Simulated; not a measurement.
**Hf2COS MXene bilayer (AA) in a perpendicular field**

Wanted: the out-of-plane response of the Hf2COS MXene bilayer (AA). A positive field points along +c.

Method: plane-wave DFT, LDA, built-in PAW, in the first sound run; inputs show where later runs differ.

**1. Set-up**

The cell holds 10 atoms: 2 S, 4 Hf, 2 C and 2 O. Cell: a = 3.289 Å, b = 3.289 Å, c = 59.223 Å, α = 90.0°, β = 90.0°, γ = 120.0°. Regions: layer 1: Hf2COS MXene, 5 atoms (1 S, 2 Hf, 1 C and 1 O); layer 2: Hf2COS MXene, 5 atoms (1 S, 2 Hf, 1 C and 1 O). Vacuum lies along c.

**2. Relaxation**

The starting cell is a guess, so the in-plane lattice and the atoms are relaxed first, with the slab cut off from its images along the normal.

input.yaml reads:

```yaml
crystal:
  lattice:
    - [3.289, 0.0, 0.0]
    - [-1.6445, 2.848357553, 0.0]
    - [0.0, 0.0, 59.2232453272]
  atoms:
    - { symbol: S, position: [0.3333333333, 0.6666666667, 0.3807626528] }
    - { symbol: Hf, position: [0.6666666667, 0.3333333333, 0.4113654589] }
    - { symbol: C, position: [0.0, 0.0, 0.4332783373] }
    - { symbol: Hf, position: [0.3333333333, 0.6666666667, 0.4551912157] }
    - { symbol: O, position: [0.6666666667, 0.3333333333, 0.4750942389] }
    - { symbol: S, position: [0.3333333333, 0.6666666667, 0.5249057611] }
    - { symbol: Hf, position: [0.6666666667, 0.3333333333, 0.5555085672] }
    - { symbol: C, position: [0.0, 0.0, 0.5774214456] }
    - { symbol: Hf, position: [0.3333333333, 0.6666666667, 0.599334324] }
    - { symbol: O, position: [0.6666666667, 0.3333333333, 0.6192373472] }
  periodic: [true, true, false]
kpoints:
  mp_grid: { grid: [12, 12, 1] }
hamiltonian:
  xc: lda
scf:
  occupations: { method: fermi_dirac, width: 0.05 }
  convergence: { dr2_threshold: 1.0e-09 }
relax:
  f_tol: 0.004
  max_steps: 90
  cell: {}
output:
  write_potential: true
  write_density: true
  volumetric_format: npy
```

Command:

```console
> dft run input.yaml --threads 4 --pin off --max-ram 6144MiB --backend cpu --events-out ev --progress --plain --runs-dir out
```

Numbers of over 12 decimals in the logs are rounded to 6 here.

The log of the run:

```text
Warning: relax.cell: scf.convergence.dr2_threshold = 1e-9 eV is looser than the 1.71841689075e-10 eV advised for a relaxation that steers and ends on the stress (1e-10 eV for each atom of the cell: 10, times the square of relax.cell.stress_2d_tol = 0.05 N/m over 24.1 Å (the atoms' height at the walk's start and 5 Å past either face), 2.073e-2 GPa, over a crystal's default 0.05). What an SCF threshold leaves in a stress goes as its square root, and in the free energy as the threshold itself, and one threshold admits the most on a small cell: [figures from the program's tests cut] Set scf.convergence.dr2_threshold to 1.71841689075e-10 eV or tighter. [rest of the remark cut]
Engine: dft, x86_64-unknown-linux-gnu
Pseudopotentials: kind: paw
Pseudopotential: S, paw, valence charge 6, recommended cutoff 420 eV (normal), S.paw
Pseudopotential: Hf, paw, valence charge 26, recommended cutoff 420 eV (normal), Hf.paw
Pseudopotential: C, paw, valence charge 4, recommended cutoff 420 eV (normal), C.paw
Pseudopotential: O, paw, valence charge 6, recommended cutoff 420 eV (normal), O.paw
Functional definition: SPW92
  exchange = slater_x
  correlation = pw_c
Crystal: 10 atoms, lattice volume = 554.818 Å³
Basis set: ecut = 420 eV, 11021 PW (Γ)
Bands: 82, of which v1, the nominal top of the filled ones, is band 68 counted from 1 (67 counted from 0)
Symmetry: 6 space group operations
Space group: P3m1 (ITA 156), of the structure as read, at distance tolerance 8.2e-5 Å
k-points: 19 of 144 (time reversal used)
Non-local potential: S, projectors of the file, l = 0: 2, l = 1: 2, l = 2: 2
Non-local potential: Hf, projectors of the file, l = 0: 3, l = 1: 2, l = 2: 2, l = 3: 3
Non-local potential: C, projectors of the file, l = 0: 2, l = 1: 2, l = 2: 1
Non-local potential: O, projectors of the file, l = 0: 2, l = 1: 2, l = 2: 1
PAW form: soft (Blöchl's): semilocal exchange-correlation on the pseudo side does not see the compensation charge
PAW frozen core: S, regenerated for the run's functional, and the local potential with it (the file was generated under x = pbe(κ = 0.804, μ = 0.219515), c = pbe(β = 0.066725))
PAW frozen core: Hf, regenerated for the run's functional, and the local potential with it (the file was generated under x = pbe(κ = 0.804, μ = 0.219515), c = pbe(β = 0.066725))
PAW frozen core: C, regenerated for the run's functional, and the local potential with it (the file was generated under x = pbe(κ = 0.804, μ = 0.219515), c = pbe(β = 0.066725))
PAW frozen core: O, regenerated for the run's functional, and the local potential with it (the file was generated under x = pbe(κ = 0.804, μ = 0.219515), c = pbe(β = 0.066725))
PAW one-centre angular grid: S, 110 points (default); XC on 64 Gauss nodes
PAW one-centre angular grid: Hf, 590 points (default); XC on 64 Gauss nodes
PAW one-centre angular grid: C, 110 points (default); XC on 64 Gauss nodes
PAW one-centre angular grid: O, 110 points (default); XC on 64 Gauss nodes
Initial density: superposition of atomic densities (neutral atoms: chi_scale 0, normalization atom), corrected by the library's trained network
Initial wavefunctions: pseudopotential atomic-orbital guess
Functional: x = slater, c = lda
SCF iter   1: F=—  HF=-65254.057251 eV  |F-HF|=—  |Δ(HF+E_count)|=         —  Δρ=7.68e-3  dr2=8.66e0  ethr=1.77e-3  ⟨swp⟩=10.6  Hψ=9173  notcnv=0  defer=86
preconditioner: auto → LDOS  [metal: Δε(μ)=0.017 eV  Ē_g=16.615 eV  σ=0.050 eV  W_gap=0.08  n_scr=40 (ndim 8)  ℏωp=17.8 eV  f_vac=0.715  D(μ)=3.24/eV (n_scr^D=18)  β→1.0]
SCF iter   2: F=—  HF=-65253.979243 eV  |F-HF|=—  |Δ(HF+E_count)|=   7.80e-2  Δρ=7.02e-3  dr2=7.15e-1  ethr=1.77e-3  ⟨swp⟩=3.3  Hψ=2768  notcnv=0  defer=132
SCF iter   3: F=—  HF=-65253.903025 eV  |F-HF|=—  |Δ(HF+E_count)|=   7.62e-2  Δρ=2.17e-3  dr2=1.18e-1  ethr=5.26e-4  ⟨swp⟩=3.5  Hψ=3281  notcnv=0  defer=132
SCF iter   4: F=—  HF=-65253.897989 eV  |F-HF|=—  |Δ(HF+E_count)|=   5.04e-3  Δρ=7.39e-4  dr2=6.50e-3  ethr=8.69e-5  ⟨swp⟩=2.8  Hψ=2873  notcnv=0  defer=132
SCF iter   5: F=—  HF=-65253.897667 eV  |F-HF|=—  |Δ(HF+E_count)|=   3.21e-4  Δρ=2.47e-4  dr2=8.87e-4  ethr=4.78e-6  ⟨swp⟩=3.3  Hψ=3250  notcnv=0  defer=132
SCF iter   6: F=—  HF=-65253.897661 eV  |F-HF|=—  |Δ(HF+E_count)|=   5.94e-6  Δρ=1.11e-4  dr2=8.58e-5  ethr=6.52e-7  ⟨swp⟩=3.3  Hψ=3430  notcnv=0  defer=132
SCF iter   7: F=—  HF=-65253.897662 eV  |F-HF|=—  |Δ(HF+E_count)|=   6.27e-8  Δρ=3.27e-5  dr2=5.30e-6  ethr=6.31e-8  ⟨swp⟩=3.3  Hψ=3570  notcnv=0  defer=132
SCF iter   8: F=—  HF=-65253.897231 eV  |F-HF|=—  |Δ(HF+E_count)|=   4.31e-4  Δρ=1.57e-5  dr2=3.35e-6  ethr=3.90e-9  ⟨swp⟩=3.6  Hψ=3949  notcnv=0  defer=132
SCF iter   9: F=—  HF=-65253.897231 eV  |F-HF|=—  |Δ(HF+E_count)|=   3.65e-7  Δρ=4.29e-6  dr2=2.73e-7  ethr=2.46e-9  ⟨swp⟩=2.6  Hψ=2463  notcnv=0  defer=132
SCF iter  10: F=—  HF=-65253.897232 eV  |F-HF|=—  |Δ(HF+E_count)|=   1.54e-7  Δρ=1.21e-6  dr2=1.25e-8  ethr=2.00e-10  ⟨swp⟩=3.2  Hψ=2991  notcnv=0  defer=132
SCF iter  11: F=-65253.897232 eV  HF=-65253.897232 eV  |F-HF|=1.15e-9  |Δ(HF+E_count)|=   8.13e-9  Δρ=4.08e-7  dr2=6.88e-10  ethr=1.00e-12  ⟨swp⟩=12.1  Hψ=18086  notcnv=0
SCF 1 converged in 11 iterations: F = -65253.897232 eV  dr2 = 6.88e-10
  greatest PAW one-centre occupation: 0.998 electrons in one spin orbital (limit 2), on the Hf atom at site 3 (counted from 0), in its partial waves of l = 3
relax step   1: F+E_penalty+E_count = -65253.89723153 eV  Δ(F+E_penalty+E_count) = +0.000e0 eV  max|allowed force component| = 4.167e0 eV/Å  Δτ_max = 0.0000 Å  P = -15.926 N/m  Ω = 554.818 Å³  fix = [c, alpha, beta]  reactions: c -0.000 N/m  (11 SCF iters, accepted)
Crystal: 10 atoms, lattice volume = 545.703 Å³
Basis set: ecut = 420 eV, 10841 PW (Γ)
Initial density: handed on by an earlier stage of this run
Initial wavefunctions: those handed on with the density
iter 1 solved again at ethr=2.44e-3 eV; its pass at ethr=3.10e-3 eV (dr2=3.31e0 eV) is discarded
SCF iter   1: F=—  HF=-65255.965243 eV  |F-HF|=—  |Δ(HF+E_count)|=         —  Δρ=1.14e-2  dr2=3.35e0  ethr=2.44e-3  ⟨swp⟩=3.1  Hψ=9117  notcnv=0
preconditioner: auto → LDOS  [metal: Δε(μ)=0.041 eV  Ē_g=16.917 eV  σ=0.050 eV  W_gap=0.20  n_scr=40 (ndim 8)  ℏωp=18.0 eV  f_vac=0.718  D(μ)=1.60/eV (n_scr^D=12)  β→1.0]
SCF iter   2: F=—  HF=-65256.184662 eV  |F-HF|=—  |Δ(HF+E_count)|=   2.19e-1  Δρ=1.62e-2  dr2=3.75e0  ethr=2.44e-3  ⟨swp⟩=5.9  Hψ=6062  notcnv=0  defer=107
SCF iter   3: F=—  HF=-65255.419793 eV  |F-HF|=—  |Δ(HF+E_count)|=   7.65e-1  Δρ=3.01e-3  dr2=1.18e-1  ethr=2.44e-3  ⟨swp⟩=4.4  Hψ=3068  notcnv=0  defer=109
[...]
relax step   8: F+E_penalty+E_count = -65255.67047033 eV  Δ(F+E_penalty+E_count) = +1.790e-2 eV  max|allowed force component| = 3.789e-1 eV/Å  Δτ_max = 0.1949 Å  P = +1.066 N/m  Ω = 556.640 Å³  energy of the carried Pulay correction = -1.089e-3 eV  fix = [c, alpha, beta]  (12 SCF iters, rejected (line search))
relax step   9: F+E_penalty+E_count = -65255.69851362 eV  Δ(F+E_penalty+E_count) = -1.014e-2 eV  max|allowed force component| = 1.280e-1 eV/Å  Δτ_max = 0.0918 Å  P = +0.380 N/m  Ω = 556.728 Å³  energy of the carried Pulay correction = -1.142e-3 eV  fix = [c, alpha, beta]  reactions: c +0.000 N/m  (11 SCF iters, accepted)
relax step  10: F+E_penalty+E_count = -65255.69878598 eV  Δ(F+E_penalty+E_count) = -2.724e-4 eV  max|allowed force component| = 7.544e-2 eV/Å  Δτ_max = 0.0197 Å  P = -0.462 N/m  Ω = 557.897 Å³  energy of the carried Pulay correction = -1.838e-3 eV  fix = [c, alpha, beta]  reactions: c -0.000 N/m  (10 SCF iters, accepted)
relax step  11: F+E_penalty+E_count = -65255.69952676 eV  Δ(F+E_penalty+E_count) = -7.408e-4 eV  max|allowed force component| = 4.613e-3 eV/Å  Δτ_max = 0.0038 Å  P = +0.002 N/m  Ω = 557.388 Å³  energy of the carried Pulay correction = -1.535e-3 eV  fix = [c, alpha, beta]  reactions: c +0.000 N/m  (8 SCF iters, accepted)
relax step  12: F+E_penalty+E_count = -65255.69955644 eV  Δ(F+E_penalty+E_count) = -2.968e-5 eV  max|allowed force component| = 5.636e-4 eV/Å  Δτ_max = 0.0016 Å  P = +0.001 N/m  Ω = 557.348 Å³  energy of the carried Pulay correction = -1.511e-3 eV  fix = [c, alpha, beta]  reactions: c +0.000 N/m  (8 SCF iters, accepted)
Initial wavefunctions: pseudopotential atomic-orbital guess (no wavefunctions were taken with the density)
iter 1 solved again at ethr=3.08e-7 eV; its pass at ethr=3.10e-3 eV (dr2=4.18e-4 eV) is discarded
SCF iter   1: F=—  HF=-65255.701184 eV  |F-HF|=—  |Δ(HF+E_count)|=         —  Δρ=2.32e-5  dr2=3.21e-7  ethr=3.08e-7  ⟨swp⟩=6.2  Hψ=16993  notcnv=0
eigensolver tolerance schedule: the retry pair's looser diagonalisation over-reported the residual by 1301.17 of it (diagonalisation noise at 0.15 of the residual, at the tolerance the schedule requests for it); recorded, not acted on — ethr = c·dr2/N_el stays at c = 1.0e-1
preconditioner: auto → LDOS  [metal: Δε(μ)=0.052 eV  Ē_g=16.860 eV  σ=0.050 eV  W_gap=0.25  n_scr=40 (ndim 8)  ℏωp=17.8 eV  f_vac=0.738  D(μ)=0.91/eV (n_scr^D=10)  β→1.0]
SCF iter   2: F=—  HF=-65255.701035 eV  |F-HF|=—  |Δ(HF+E_count)|=   1.48e-4  Δρ=1.43e-5  dr2=1.22e-6  ethr=2.36e-10  ⟨swp⟩=6.2  Hψ=6708  notcnv=0
SCF iter   3: F=—  HF=-65255.701035 eV  |F-HF|=—  |Δ(HF+E_count)|=   2.54e-7  Δρ=5.46e-6  dr2=3.02e-7  ethr=2.36e-10  ⟨swp⟩=4.1  Hψ=3455  notcnv=0
SCF iter   4: F=—  HF=-65255.701035 eV  |F-HF|=—  |Δ(HF+E_count)|=   1.80e-7  Δρ=1.79e-6  dr2=3.94e-8  ethr=2.22e-10  ⟨swp⟩=2.9  Hψ=3087  notcnv=0
SCF iter   5: F=—  HF=-65255.701035 eV  |F-HF|=—  |Δ(HF+E_count)|=   1.09e-7  Δρ=3.89e-7  dr2=1.25e-9  ethr=2.90e-11  ⟨swp⟩=3.2  Hψ=3383  notcnv=0
SCF iter   6: F=-65255.701035 eV  HF=-65255.701035 eV  |F-HF|=5.79e-8  |Δ(HF+E_count)|=   1.76e-7  Δρ=1.55e-7  dr2=1.47e-10  ethr=1.00e-12  ⟨swp⟩=20.3  Hψ=18661  notcnv=0
SCF 13 converged in 6 iterations: F = -65255.701035 eV  dr2 = 1.47e-10
relax step  13: F+E_penalty+E_count = -65255.70103504 eV  Δ(F+E_penalty+E_count) = -1.479e-3 eV  max|allowed force component| = 4.789e-4 eV/Å  Δτ_max = 0.0000 Å  P = +0.016 N/m  Ω = 557.348 Å³  fix = [c, alpha, beta]  reactions: c +0.000 N/m  stress off target by 1.57e-2 N/m on what of the cell is left free  SCF on the basis re-selected at this cell (its energy is not comparable with the rows above)  (6 SCF iters)
basis re-selected at this cell: Δ(F+E_penalty+E_count) = -1.479e-3 eV, ΔP = +0.015 N/m vs the last step (what re-selecting the basis moved, of the pressure what is left beyond the Pulay correction that the steps carried, after the strain that the cell walked since its last selection, with what the two solves' SCF thresholds leave and, on support functions, any second-order correction that the steps lacked; it is no m [...]
WARN: The output density's exchange-correlation potential varies sharply where the density is thin. Do not read a vacuum level from v_tot or v_xc, or from such a field of the output density. On a cell that repeats whose density bears no net charge and no dipole along the vacuum's axis use v_es (v_loc + v_h of the components); under efield.dipole_correction with no amplitude use v_es + v_field, which holds any externa [...]
SCF converged after 6 iterations
Free energy (F): -65255.701035 eV
Harris-Foulkes:  -65255.701035 eV  (|F-HF|=5.79e-8)
Internal energy: -65255.693643 eV  (E = F + TS)
E sigma→0 (E₀):  -65255.697339 eV
Entropy (-TS):   -0.007392 eV (-0.739 meV/atom)
Fermi energy:    -5.699700 eV
--- Per-component energies (eV) ---
  E_band       = -2941.530806
  E_kinetic    = 2440.675727
  E_local      = -1823673.076641  (includes V_loc(G=0)·N_el)
  E_nonlocal   = -4712.144443
  E_hartree    = 909499.037754
  E_xc         = -1627.500551
  E_vxc        = -1552.678902  (∫ρ·V_xc dr)
  E_paw        = -28359.360466  (= ΣΔE_a)
  E_vpaw       = 5557.608011  (= ΣTr[D̂ρ^β])
  E_aug_tail   = 0.005018  (compensation charges beyond the density's cutoff)
  E_ewald      = 881166.215085
  E_core_change = 10.454873  (= ΣΔE_core)
  E_smearing   = -0.007392  (= −TS)
  E_closure    = -0.000000  (closes the sum)
  Σ components = -65255.701035   (vs F -65255.701035, Δ=0.00e0)
--- Forces (eV/Å), atoms counted from 1 ---
  atom   1  S      0.00000000     0.00000000    -0.00014820
  atom   2  Hf    -0.00000000    -0.00000000    -0.00038828
  atom   3  C      0.00000000    -0.00000000     0.00009364
  atom   4  Hf     0.00000000    -0.00000000     0.00015912
  atom   5  O      0.00000000     0.00000000     0.00003172
  atom   6  S      0.00000000     0.00000000     0.00030534
  atom   7  Hf     0.00000000    -0.00000000     0.00056171
  atom   8  C      0.00000000     0.00000000     0.00025181
  atom   9  Hf     0.00000000     0.00000000    -0.00027543
  atom  10  O      0.00000000    -0.00000000     0.00023676
  max |Σ_I F_I| component: 8.28e-4 eV/Å
--- 2D stress c σ (N/m, compression-positive) ---
        0.015713       0.000000       0.000000
        0.000000       0.015713       0.000000
        0.000000       0.000000       0.000000
  P = ½ c Tr σ = 0.0157 N/m
--- Band table (eV; the first three rows and the last of 19) ---
  k-point 0: bands = [... 64 lower, -5.5789, -5.5789, -5.0355, -5.0355, -4.2692, -4.2692, -4.1239, -3.8229, ... 10 higher]
  k-point 1: bands = [... 64 lower, -6.2952, -5.9293, -5.7463, -5.4120, -4.4471, -4.0050, -3.9059, -3.6938, ... 10 higher]
  k-point 2: bands = [... 64 lower, -6.7145, -6.4213, -6.2111, -5.9249, -4.9015, -4.3820, -3.3803, -3.1625, ... 10 higher]
  k-point 18: bands = [... 64 lower, -8.1943, -8.1640, -7.7394, -7.5886, -3.6143, -3.3932, -3.2164, -2.5684, ... 10 higher]
  the weakly bound empty levels are not read free of the cell's end (no_gap_told)
--- Relaxed structure (12 steps of the walk, 10 accepted, 1 SCFs on fresh bases) ---
  F+E_penalty+E_count = -65255.70103504 eV   max|allowed force component| = 4.789e-4 eV/Å   (the final SCF, on the basis selected at the relaxed cell)
  cell:  # Å, volume = 557.3477 Å³
    - [3.296489, 0, 0]
    - [-1.648245, 2.854844, 0]
    - [0, 0, 59.2232453272]
  atoms:
    - { symbol: S, position: [0.333333, 0.666667, 0.393562] }
    - { symbol: Hf, position: [0.666667, 0.333333, 0.420598] }
    - { symbol: C, position: [1.979803221866915e-17, 0, 0.441855] }
    - { symbol: Hf, position: [0.333333, 0.666667, 0.465638] }
    - { symbol: O, position: [0.666667, 0.333333, 0.478827] }
    - { symbol: S, position: [0.333333, 0.666667, 0.519655] }
    - { symbol: Hf, position: [0.666667, 0.333333, 0.546619] }
    - { symbol: C, position: [-2.1397816703972024e-17, 0, 0.568152] }
    - { symbol: Hf, position: [0.333333, 0.666667, 0.591155] }
    - { symbol: O, position: [0.666667, 0.333333, 0.606038] }
```

The job ended after 3.9 min (4 threads of Intel Xeon 6975P-C (Granite Rapids), shared host; peak memory 1.9 GiB).

The steps of the relaxation:

| step | energy less that of the first step (eV) | largest force component (eV/Å) | volume (Å³) |
| --- | --- | --- | --- |
| 1 | 0.0000 | 4.1667 | 554.82 |
| 2 | -1.5136 | 1.8521 | 545.70 |
| 3 | -1.4634 | 0.9777 | 569.11 |
| 4 | -1.6837 | 0.1550 | 553.25 |
| 5 | -1.7061 | 0.1345 | 553.67 |
| 6 | -1.7456 | 0.1893 | 553.48 |
| 7 | -1.7911 | 0.3158 | 553.84 |
| 8 | -1.7732 | 0.3789 | 556.64 |
| 9 | -1.8013 | 0.1280 | 556.73 |
| 10 | -1.8016 | 0.0754 | 557.90 |
| 11 | -1.8023 | 0.0046 | 557.39 |
| 12 | -1.8023 | 0.0006 | 557.35 |
| 13* | -1.8038 | 0.0005 | 557.35 |

Relaxation steps marked * repeat the geometry before them on a plane-wave basis chosen anew for their cell, so energy and pressure can jump there. Relaxation steps 3, 8 were tried and not accepted.

Forces are held to the 6 operations that the run works with; a distortion that breaks them can't arise in this run.

| cell as run | before | after | change |
| --- | --- | --- | --- |
| a (Å) | 3.289 | 3.296 | +0.2 % |
| b (Å) | 3.289 | 3.296 | +0.2 % |

The atoms that moved most (Å, along periodic axes as changes of fractional coordinates times the final cell, across vacuum about the mean position):

| atom | dx | dy | dz | length |
| --- | --- | --- | --- | --- |
| O10 | 0.000 | 0.000 | -0.782 | 0.782 |
| S1 | 0.000 | 0.000 | 0.758 | 0.758 |
| Hf4 | 0.000 | 0.000 | 0.619 | 0.619 |
| C8 | 0.000 | 0.000 | -0.549 | 0.549 |
| Hf2 | 0.000 | 0.000 | 0.547 | 0.547 |
| Hf7 | 0.000 | 0.000 | -0.526 | 0.526 |
| C3 | 0.000 | 0.000 | 0.508 | 0.508 |
| Hf9 | 0.000 | 0.000 | -0.484 | 0.484 |

Numbers from this step:

```yaml
energy_at_zero_smearing: -65255.6973 eV
```

The lattice constant a goes from 3.289 to 3.296 Å.

(Part 1 of 4 ends here.)

[Logs are printed without paths, hosts, clocks, repeated set-up lines and the standing remarks that a program may print on its own settings, such as how far it seeks lower states.]

[Hosts, paths, dates, database ids (printed as entryN), source tags and the programs' standing remarks are cut or masked in the printed files.]

[Maps of the electrostatic potential energy from the program leave out the sawtooth potential of an applied field or a dipole correction, so their vacuum need not be flat; planar profiles and work functions include it.]
